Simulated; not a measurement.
**What Rb3N (model cell, started as BiF3 type) distorts into**

Aim: this structure of Rb3N (model cell, started as BiF3 type) is to be tested for unstable modes, and one is followed downhill.

Main program and level: unnamed code; DFT PBEsol, scalar-relativistic, plane waves, PAW.

The structure was built from a prototype and need not be the compound's stable phase.

### 1. The structure

It takes space group Fm-3m (No. 225, cubic). The conventional cell has a = 7.569 Å, b = 7.569 Å, c = 7.569 Å, α = 90.00°, β = 90.00°, γ = 90.00°. Nearest to N lie 14 Rb at 3.28 to 3.78 Å. Rb has 4 Rb at 3.28 Å and 4 N at 3.28 Å nearest. Rb has 8 Rb at 3.28 Å and 6 N at 3.78 Å nearest. Farther neighbours and most contacts between anions are not listed.

### 2. Phonons on a q mesh

The cell comes from relaxations at this level that are not shown. Stability and thermal properties need the whole zone. Linear response on a 2×2×2 q mesh gives force constants as far as a supercell of that size would.

input.yaml reads:

```yaml
crystal:
  lattice:
    - [0.0, 3.7842650156, 3.7842650156]
    - [3.7842650156, 0.0, 3.7842650156]
    - [3.7842650156, 3.7842650156, 0.0]
  atoms:
    - { symbol: "N", position: [0.0, 0.0, 0.0] }
    - { symbol: Rb, position: [0.25, 0.25, 0.25] }
    - { symbol: Rb, position: [0.75, 0.75, 0.75] }
    - { symbol: Rb, position: [0.5, 0.5, 0.5] }
kpoints:
  mp_grid: { grid: [8, 8, 8] }
hamiltonian:
  xc: pbesol
scf:
  occupations: { method: methfessel_paxton, width: 0.15 }
output:
  eigenvalues: true
phonons:
  method: dfpt
  qmesh: [2, 2, 2]
  temperatures: { t_max: 1000, t_step: 50 }
  qpath:
    path:
      - [[0.0, 0.0, 0.0], [0.5, 0.0, 0.5], [0.625, 0.25, 0.625]]
      - [[0.375, 0.375, 0.75], [0.0, 0.0, 0.0], [0.5, 0.5, 0.5], [0.5, 0.25, 0.75], [0.5, 0.0, 0.5]]
    npoints: 10
```

The run is started by

```bash
> dft run input.yaml --threads 4 --pin off --max-ram 7168MiB --backend cpu --events-out ev --progress --plain --runs-dir out
```

Numbers of over 12 decimals in the logs are rounded to 6 here.

The log of the run:

```text
Warning: phonons: the dynamical matrix that this run interpolates holds no multipole term above the dipole-dipole one, and a site of this crystal is no centre of inversion, so its interpolated transverse optical and acoustic branches and sound speeds can stay off near Gamma, and the density of states and the thermodynamics with them. What a run solves at a wave vector of phonons.qpoints, Gamma apart, where the deck admits one, is free of this, and under fd what a larger phonons.supercell samples
Engine: dft, x86_64-unknown-linux-gnu
Pseudopotentials: kind: paw
Pseudopotential: N, paw, valence charge 5, recommended cutoff 420 eV (normal), N.paw
Pseudopotential: Rb, paw, valence charge 9, recommended cutoff 420 eV (normal), Rb.paw
Functional definition: PBEsol
  exchange = pbesol_x
  correlation = pbesol_c
Crystal: 4 atoms, lattice volume = 108.386 Å³
Basis set: ecut = 420 eV, 2085 PW (Γ), exchange–correlation on 72×72×72 points (8 copies of the dense FFT grid, shifted against one another)
Bands: 20, of which v1, the nominal top of the filled ones, is band 16 counted from 1 (15 counted from 0)
Symmetry: 48 space group operations
k-points: 29 of 512
Non-local potential: N, projectors of the file, l = 0: 2, l = 1: 2, l = 2: 1
Non-local potential: Rb, projectors of the file, l = 0: 3, l = 1: 2, l = 2: 2
PAW form: soft (Blöchl's): semilocal exchange-correlation on the pseudo side does not see the compensation charge
PAW frozen core: N, regenerated for the run's functional, and the local potential with it (the file was generated under x = pbe(κ = 0.804, μ = 0.219515), c = pbe(β = 0.066725))
PAW frozen core: Rb, regenerated for the run's functional, and the local potential with it (the file was generated under x = pbe(κ = 0.804, μ = 0.219515), c = pbe(β = 0.066725))
PAW one-centre angular grid: N, 110 points (default); XC on 64 Gauss nodes
PAW one-centre angular grid: Rb, 110 points (default); XC on 64 Gauss nodes
Initial density: superposition of atomic densities (neutral atoms: chi_scale 0, normalization atom), corrected by the library's trained network
Initial wavefunctions: pseudopotential atomic-orbital guess
Functional: x = pbesol(κ = 0.804, μ = 0.123457), c = pbesol(β = 0.046)
SCF iter   1: F=—  HF=-10026.298279 eV  |F-HF|=—  |Δ(HF+E_count)|=         —  Δρ=1.60e-2  dr2=4.90e-1  ethr=1.77e-3  ⟨swp⟩=8.4  Hψ=3127  notcnv=0
preconditioner: auto → Kerker (q_TF=auto, 2.226 Å⁻¹)  [metal: Δε(μ)=0.064 eV  Ē_g=12.248 eV  σ=0.150 eV  W_gap=0.33  n_scr=14 (ndim 8)  ℏωp=18.2 eV  f_vac=0.000  D(μ)=0.61/eV (n_scr^D=0)]
SCF iter   2: F=—  HF=-10026.255980 eV  |F-HF|=—  |Δ(HF+E_count)|=   4.23e-2  S|Δr|=    0.00e0  Δρ=1.06e-2  dr2=1.52e-1  ethr=1.53e-3  ⟨swp⟩=2.0  Hψ=1020  notcnv=0
preconditioner: auto → none  [insulator: Δε(μ)=0.129 eV  Ē_g=12.311 eV  σ=0.150 eV  W_gap=0.51  n_scr=14 (ndim 8)  ℏωp=18.2 eV  f_vac=0.000  D(μ)=0.89/eV (n_scr^D=0)  ε∞_Penn≈3.2]
SCF iter   3: F=—  HF=-10026.232218 eV  |F-HF|=—  |Δ(HF+E_count)|=   2.38e-2  S|Δr|=    0.00e0  Δρ=1.18e-3  dr2=2.32e-3  ethr=4.75e-4  ⟨swp⟩=2.0  Hψ=682  notcnv=0
SCF iter   4: F=—  HF=-10026.231595 eV  |F-HF|=—  |Δ(HF+E_count)|=   6.23e-4  S|Δr|=    0.00e0  Δρ=3.39e-4  dr2=9.20e-5  ethr=7.24e-6  ⟨swp⟩=2.1  Hψ=920  notcnv=0
SCF iter   5: F=—  HF=-10026.231614 eV  |F-HF|=—  |Δ(HF+E_count)|=   1.86e-5  S|Δr|=    0.00e0  Δρ=7.22e-5  dr2=8.48e-6  ethr=2.88e-7  ⟨swp⟩=2.0  Hψ=1032  notcnv=0
SCF iter   6: F=—  HF=-10026.231620 eV  |F-HF|=—  |Δ(HF+E_count)|=   6.11e-6  S|Δr|=    0.00e0  Δρ=2.49e-5  dr2=3.74e-7  ethr=2.65e-8  ⟨swp⟩=2.0  Hψ=872  notcnv=0
SCF iter   7: F=—  HF=-10026.231617 eV  |F-HF|=—  |Δ(HF+E_count)|=   2.64e-6  S|Δr|=    0.00e0  Δρ=6.93e-6  dr2=4.69e-8  ethr=1.17e-9  ⟨swp⟩=2.2  Hψ=965  notcnv=0
SCF iter   8: F=—  HF=-10026.231617 eV  |F-HF|=—  |Δ(HF+E_count)|=   1.56e-8  S|Δr|=    0.00e0  Δρ=1.61e-6  dr2=2.65e-9  ethr=1.46e-10  ⟨swp⟩=2.0  Hψ=1022  notcnv=0
SCF iter   9: F=—  HF=-10026.231617 eV  |F-HF|=—  |Δ(HF+E_count)|=  8.84e-10  S|Δr|=    0.00e0  Δρ=1.48e-7  dr2=2.17e-11  ethr=8.30e-12  ⟨swp⟩=2.3  Hψ=932  notcnv=0
SCF iter  10: F=-10026.231617 eV  HF=-10026.231617 eV  |F-HF|=3.64e-12  |Δ(HF+E_count)|=  7.28e-12  S|Δr|=    0.00e0  Δρ=8.48e-9  dr2=1.08e-13  ethr=1.00e-12  ⟨swp⟩=6.7  Hψ=3061  notcnv=0
the search or the solves at the SCF's close seem to have found levels that the self-consistency loop had missed (the run counts 1). By its estimate they hold under 1e-12 electrons; where the run keeps them, the occupations were computed again with them
SCF 1 converged in 10 iterations: F = -10026.231617 eV  dr2 = 1.08e-13
  greatest PAW one-centre occupation: 0.974 electrons in one spin orbital (limit 2), on the Rb atom at site 2 (counted from 0), in its partial waves of l = 0
Initial density: read from a saved state, or passed on in memory by an earlier SCF of this step, an earlier step, the calling program or the single point that the run made first
[...]
eigensolver tolerance schedule: the retry pair's looser diagonalisation over-reported the residual by 342268.41 of it (diagonalisation noise at an unbounded share of the residual, at the tolerance the schedule requests for it); recorded, not acted on — ethr = c·dr2/N_el stays at c = 1.0e-1
preconditioner: auto → Kerker (q_TF=auto, 2.226 Å⁻¹)  [metal: Δε(μ)=0.056 eV  Ē_g=12.297 eV  σ=0.150 eV  W_gap=0.30  n_scr=14 (ndim 8)  ℏωp=18.2 eV  f_vac=0.000  D(μ)=0.83/eV (n_scr^D=0)]
[...]
SCF 2 converged in 9 iterations: F = -10026.231617 eV  dr2 = 5.54e-12
k-points: 59 of 512 (irreducible under 8 space group operations, time reversal used)
[...]
SCF iter   1: F=—  HF=-10026.234427 eV  |F-HF|=—  |Δ(HF+E_count)|=         —  Δρ=1.61e-4  dr2=6.09e-5  ethr=3.79e-6  ⟨swp⟩=3.4  Hψ=8565  notcnv=0  defer=113
preconditioner: auto → none  [insulator: Δε(μ)=0.005 eV  Ē_g=12.296 eV  n_scr=14 (ndim 8)  ℏωp=18.2 eV  f_vac=0.000  ε∞_Penn≈3.2]
SCF iter   2: F=—  HF=-10026.234467 eV  |F-HF|=—  |Δ(HF+E_count)|=   4.05e-5  Δρ=4.57e-4  dr2=3.72e-4  ethr=1.90e-7  ⟨swp⟩=2.2  Hψ=1561  notcnv=0  defer=94
SCF iter   3: F=—  HF=-10026.234418 eV  |F-HF|=—  |Δ(HF+E_count)|=   4.87e-5  Δρ=9.24e-6  dr2=1.76e-7  ethr=1.90e-7  ⟨swp⟩=2.0  Hψ=1416  notcnv=0  defer=59
SCF iter   4: F=—  HF=-10026.234418 eV  |F-HF|=—  |Δ(HF+E_count)|=   8.83e-8  Δρ=1.93e-6  dr2=3.63e-9  ethr=5.49e-10  ⟨swp⟩=2.1  Hψ=1979  notcnv=0  defer=11
SCF iter   5: F=—  HF=-10026.234418 eV  |F-HF|=—  |Δ(HF+E_count)|=  3.44e-10  Δρ=7.05e-7  dr2=6.23e-10  ethr=1.13e-11  ⟨swp⟩=2.2  Hψ=2062  notcnv=0  defer=11
[...]
SCF iter   3: F=—  HF=-10026.231997 eV  |F-HF|=—  |Δ(HF+E_count)|=   1.56e-6  Δρ=6.07e-5  dr2=2.45e-6  ethr=1.41e-8
SCF iter   4: F=-10026.231997 eV  HF=-10026.231997 eV  |F-HF|=2.81e-8  |Δ(HF+E_count)|=   3.98e-7  Δρ=8.04e-6  dr2=2.07e-8  ethr=7.64e-9
SCF 1 converged in 4 iterations: F = -10026.231997 eV  dr2 = 2.07e-8
DFPT response loops at Γ: preconditioner auto → Resta (q_TF=auto, 2.226 Å⁻¹)  ε∞=35.5 (no band partly filled); β = 1.00, the filter's whole step (`scf.mixing.beta` (0.50) is not read by the response loops at its default; to damp them type it under 1.00, their step now; it binds the ground state too); Broyden in place of MSR1
NSCF: frozen V_eff on 29 k-points
NSCF: frozen V_eff on 59 k-points
DFPT response loops at q = (0, 0, 0) (fractional): preconditioner auto → Kerker (q_TF=auto, 2.226 Å⁻¹) (partly filled bands, converged f_vac=0.000); β = 1.00, the filter's whole step (`scf.mixing.beta` (0.50) is not read by the response loops under this deck's `scf.mixing.preconditioner`; to damp them name `kerker` or `kerker_dos`, under which they read `scf.mixing.beta`, and type it under 1.00, their step now; both keys bind the ground state too); Broyden in place of MSR1
NSCF: frozen V_eff on 300 k-points
DFPT response loops at q = (0, 0, -0.5) (fractional): mixed as the last ones told, above
NSCF: frozen V_eff on 190 k-points
DFPT response loops at q = (0, -0.5, -0.5) (fractional): mixed as the last ones told, above
SCF converged after 10 iterations
Stability not checked: this state was not tested for a lower state beside it, because cold or Methfessel-Paxton smearing, or corrected tetrahedra, fill the levels in a way that the test cannot read (fill_not_monotonic; see scf.lower_state_search)
Free energy (F): -10026.231617 eV
Harris-Foulkes:  -10026.231617 eV  (|F-HF|=3.64e-12)
Internal energy: -10026.240963 eV  (E = F + TS)
E sigma→0 (E₀):  -10026.233954 eV
Entropy (-TS):   0.009346 eV (2.337 meV/atom)
Fermi energy:    7.473029 eV
Step filling:    the computed levels leave a gap of 0.0046 eV = 0.0 smearing widths at the electron count; against every level under it full and every level over it empty, smearing changes F+E_penalty+E_count by +2.809 meV and its σ→0 estimate by +0.473 meV
--- Per-component energies (eV) ---
  E_band       = -183.878068
  E_kinetic    = 702.070262
  E_local      = -1577.375172  (includes V_loc(G=0)·N_el)
  E_nonlocal   = 570.298733
  E_hartree    = 368.562134
  E_xc         = -447.044403
  E_vxc        = -484.664147  (∫ρ·V_xc dr)
  E_paw        = -7828.547248  (= ΣΔE_a)
  E_vpaw       = -131.332081  (= ΣTr[D̂ρ^β])
  E_aug_tail   = 0.000077  (compensation charges beyond the density's cutoff)
  E_ewald      = -1814.604456
  E_core_change = 0.399111  (= ΣΔE_core)
  E_smearing   = 0.009346  (= −TS)
  E_closure    = -0.000000  (closes the sum)
  Σ components = -10026.231617   (vs F -10026.231617, Δ=0.00e0)
--- Band table (eV; the first three rows and the last of 29) ---
  k-point 0: bands = [... 12 lower, -3.1507, 7.1015, 7.1015, 7.1015, 7.4782, 8.8577, 8.8577, 11.7513]
  k-point 1: bands = [... 12 lower, -3.0896, 6.7625, 7.0641, 7.0641, 8.1038, 9.1034, 9.1034, 11.3964]
  k-point 2: bands = [... 12 lower, -2.9972, 6.6221, 7.0150, 7.0150, 9.0081, 9.7314, 9.7314, 10.7696]
  k-point 28: bands = [... 12 lower, -2.8859, 6.9775, 6.9775, 7.2984, 9.7949, 9.9423, 9.9423, 10.2637]
--- Phonons (Γ-DFPT): 3 representative perturbations + reference (Σ response iterations 9) ---
  ASR residual: 2.308e-5 → 0.000e0 eV/Å²; symmetrization residual: 7.669e-7 eV/Å²
  ASR residual per site (eV/Å²): 4.36e-6 5.95e-6 5.95e-6 2.31e-5
  Γ frequencies (cm⁻¹): -85.39 -85.39 -85.39 0.00 0.00 0.00 88.58 88.58 88.58 107.09 107.09 107.09
  Unit cell's response to a homogeneous field: 3 representative field directions (Σ response iterations 12)
  ε∞ (high-frequency dielectric tensor):
        9.262739     0.000000     0.000000
        0.000000     9.262739     0.000000
        0.000000     0.000000     9.262739
  ε⁰ (static dielectric tensor): not given — the deck does not say what the cell's rigid motions are, and on a molecule in a box or a wire the rigid rotations would enter the sum over the modes at Γ. For a crystal or a slab, whose only rigid motions are the translations, set phonons.rigid_motions: translations.
  Born effective charges Z* (e; rows j = field, columns β = displacement):
    site 0:
        -2.78204   -0.00000   -0.00000
         0.00000   -2.78204   -0.00000
         0.00000    0.00000   -2.78204
    site 1:
         0.80642    0.00000    0.00000
        -0.00000    0.80642   -0.00000
        -0.00000    0.00000    0.80642
    site 2:
         0.80642    0.00000    0.00000
        -0.00000    0.80642    0.00000
         0.00000   -0.00000    0.80642
    site 3:
         1.16920   -0.00000    0.00000
         0.00000    1.16920    0.00000
        -0.00000   -0.00000    1.16920
  Z* charge neutrality: 3.356e-3 e pre-enforcement
  solved inside a basis spanned on the 8×8×8 k-mesh, on 10×10×10 k-points transformed towards the longest dipole: ε∞ is read to err by 3.1e-2, Z* by 1.3e-2 e; Z* is corrected for what the basis lacks
  optical modes at Γ without the LO–TO term, one row a degenerate level:
      ω (cm⁻¹)  modes    IR ((D/Å)²/amu)
        -85.39      3            38.8647
         88.58      3             0.0000
        107.09      3             1.5398
  optical modes at Γ + LO–TO along q̂ = [1.0000, 0.0000, 0.0000]:
      ω (cm⁻¹)  modes    IR ((D/Å)²/amu)
        -85.39      2            25.9098
         88.58      3             0.0000
         98.53      1             1.0541
        107.09      2             1.0266
        151.93      1            12.4141
  optical modes at Γ + LO–TO along q̂ = [0.0000, 1.0000, 0.0000]:
      ω (cm⁻¹)  modes    IR ((D/Å)²/amu)
        -85.39      2            25.9098
         88.58      3             0.0000
         98.53      1             1.0541
        107.09      2             1.0266
        151.93      1            12.4141
  optical modes at Γ + LO–TO along q̂ = [0.0000, 0.0000, 1.0000]:
      ω (cm⁻¹)  modes    IR ((D/Å)²/amu)
        -85.39      2            25.9098
         88.58      3             0.0000
         98.53      1             1.0541
        107.09      2             1.0266
        151.93      1            12.4141
--- Phonons (arbitrary-q DFPT): 3 irreducible q on the 2×2×2 mesh ---
  q = [0.0000, 0.0000, 0.0000] (star 1, of the zone-centre solve; hermiticity 8.11e-7, symmetrization 4.82e-14): -85.39 -85.39 -85.39 0.00 0.00 0.00 88.58 88.58 88.58 107.09 107.09 107.09
  q = [0.0000, 0.0000, -0.5000] (star 4, 3 solved perturbations on 150 of 512 k-point pairs; hermiticity 2.34e-5, symmetrization 1.23e-5): -57.26 -57.26 -30.11 -30.11 20.60 49.28 81.88 81.88 114.92 114.92 120.60 177.60
  q = [0.0000, -0.5000, -0.5000] (star 3, 6 solved perturbations in 462 linear systems a pass and spin channel, the states on 95 of 512 k-point pairs; hermiticity 1.16e-6, symmetrization 1.44e-7): -90.12 -90.12 -38.36 -38.36 27.67 52.19 62.18 62.18 103.28 135.43 135.43 178.13
  sum rule: each row above includes the acoustic sum rule's correction from the zone centre's row sums; it moved no ω² by more than (0.29 cm⁻¹)²
  mesh force constants: q→R imaginary residual 3.41e-17; ASR residual 2.308e-5 → 0.000e0 eV/Å²; symmetrization residual 1.776e-15 eV/Å²
  interpolated dispersion: 63 rows × 12 modes
  density of states and harmonic sums: on the 14×14×14 q-mesh, interpolated from the force constants of a 2×2×2 supercell (with the dipole–dipole term)
  largest difference from the sums on the solved wave vectors: F 3.04e-2 eV, S 4.73e-5 and C_V 1.70e-5 eV/K
  zero-point energy: 0.046937 eV/cell   skipped modes (ω ≤ 0): 423, of them read as no rigid motion or as one in doubt: 420 (4.052e0 modes/cell left out, lowest -90.12 cm⁻¹)   left out of the sums: 3.38e-1 of the cell's modes: C_V's classical limit lies that fraction below 3 k_B per atom; for a crystal, a wire or a layer, F and S can be off by more, and a phonons.interpolated_qmesh denser along its periods is the remedy for the sampling
```

Elapsed: 50 s, on 4 threads of Intel Xeon 6975P-C (Granite Rapids), shared host; peak memory 1.2 GiB; 2.8 min of CPU time.

The column dr2 measures how far the density is from self-consistency, as an energy; F and HF (Harris–Foulkes) agree once it is small.

Numbers from this step:

- volume per atom: 27.10 Å³
- gap on the k-mesh: 0 eV
- sum-rule residual before enforcement: 2.31e-5 eV/Å²
- miss of the charge sum rule: 0.003356 e
- estimated error of the dielectric tensor: 0.03128
- estimated error of the Born charges: 0.01272 e
- lowest frequency on the path: -90.12 cm⁻¹
- point group: m-3m
- highest frequency on the path or at a solved wavevector: 178.1 cm⁻¹
- highest optical mode at the zone centre (no LO-TO term): 107.1 cm⁻¹
- lowest optical zone-centre mode: -85.39 cm⁻¹
- mean high-frequency dielectric constant: 9.263
- largest Born charge (third of the trace): -2.782 e
- top of the zone-centre spectrum with the field: 151.9 cm⁻¹
- lowest mode on the q mesh (acoustic modes at Γ apart): -90.12 cm⁻¹

Frequencies (cm⁻¹) solved at each irreducible wavevector; negative means imaginary. Frequencies by wavevector, by row:

```csv
q in reciprocal lattice units,star,mode 1,mode 2,mode 3,mode 4,mode 10,mode 11,mode 12
0 0 0,1,-85.4,-85.4,-85.4,0,107.1,107.1,107.1
0 0 -0.5,4,-57.3,-57.3,-30.1,-30.1,114.9,120.6,177.6
0 -0.5 -0.5,3,-90.1,-90.1,-38.4,-38.4,135.4,135.4,178.1
```

Interpolated from a 2×2×2 q mesh. The phonon branches at the labelled points (cm⁻¹):

```csv
point,branch 1,branch 2,branch 3,branch 4,branch 9,branch 10,branch 11,branch 12
Γ,-85,-85,0,0,98,107,107,152
halfway,-83,-83,-30,-30,103,126,126,165
X,-90,-90,-38,-38,103,135,135,178
halfway,-88,-78,-38,-34,105,134,136,173
U,-81,-47,-35,-26,112,131,136,159
jump to K,-81,-47,-35,-26,112,131,136,159
halfway,-66,-65,-30,-18,111,116,126,160
Γ,-85,-85,0,0,98,107,107,152
halfway,-72,-72,-19,-19,112,112,112,166
L,-57,-57,-30,-30,115,115,121,178
halfway,-70,-43,-32,-30,117,125,130,159
W,-78,-38,-38,-34,109,131,145,145
halfway,-84,-68,-36,-28,106,134,136,168
X,-90,-90,-38,-38,103,135,135,178
```

Symmetry leaves 3 wavevectors to solve. The lowest mode among them, the acoustic zeros apart, lies at q = (0, -0.5, -0.5) and is imaginary, 90.1i cm⁻¹, so the energy falls along it.

### 3. The mode frozen in, largest atomic shift 0 Å

The mode followed lies at Γ with frequency 85.4i cm⁻¹ and is 3-fold degenerate, one of the unstable modes though not the softest. At small amplitude the distorted cell has space group no. 44 by a symmetry search on the positions. The undistorted cell that holds it gives the zero of energy on the same k mesh.

input.yaml, the sections that differ from step 2:

```yaml
output:
  forces: true
  stress: true
  eigenvalues: true
# crystal, kpoints, hamiltonian, scf: as in step 2
# phonons: removed
```

The log of the run:

```text
[...]
Crystal: 4 atoms, lattice volume = 108.386 Å³
Basis set: ecut = 420 eV, 2085 PW (Γ), exchange–correlation on 72×72×72 points (8 copies of the dense FFT grid, shifted against one another)
Bands: 20, of which v1, the nominal top of the filled ones, is band 16 counted from 1 (15 counted from 0)
Symmetry: 48 space group operations
[...]
k-points: 29 of 512
[...]
P = ⅓ Tr σ = -0.0093 GPa (-0.093 kbar)
--- Band table (eV; the first three rows and the last of 29) ---
  k-point 0: bands = [... 12 lower, -3.1507, 7.1015, 7.1015, 7.1015, 7.4782, 8.8577, 8.8577, 11.7514]
  k-point 1: bands = [... 12 lower, -3.0896, 6.7625, 7.0641, 7.0641, 8.1038, 9.1034, 9.1034, 11.3964]
  k-point 2: bands = [... 12 lower, -2.9972, 6.6221, 7.0150, 7.0150, 9.0081, 9.7314, 9.7314, 10.7696]
  k-point 28: bands = [... 12 lower, -2.8859, 6.9775, 6.9775, 7.2984, 9.7949, 9.9424, 9.9424, 10.2637]
[key lines of the parts left out:]
SCF converged after 7 iterations
Free energy (F): -10026.231617 eV
Fermi energy:    7.473025 eV
```

Elapsed: 0.71 s, on 4 threads; peak memory 0.44 GiB.

This step gave:

| Property | Result |
| --- | --- |
| pressure | -0.009275 GPa |
| energy from the undistorted cell | 0 meV/atom |

The run ends at a pressure of -0.01 GPa.

(Continued in part 2 of 3.)

[Logs are printed without paths, hosts, clocks, repeated set-up lines and the standing remarks that a program may print on its own settings, such as how far it seeks lower states.]

[Hosts, paths, dates, database ids (printed as entryN), source tags and the programs' standing remarks are cut or masked in the printed files.]
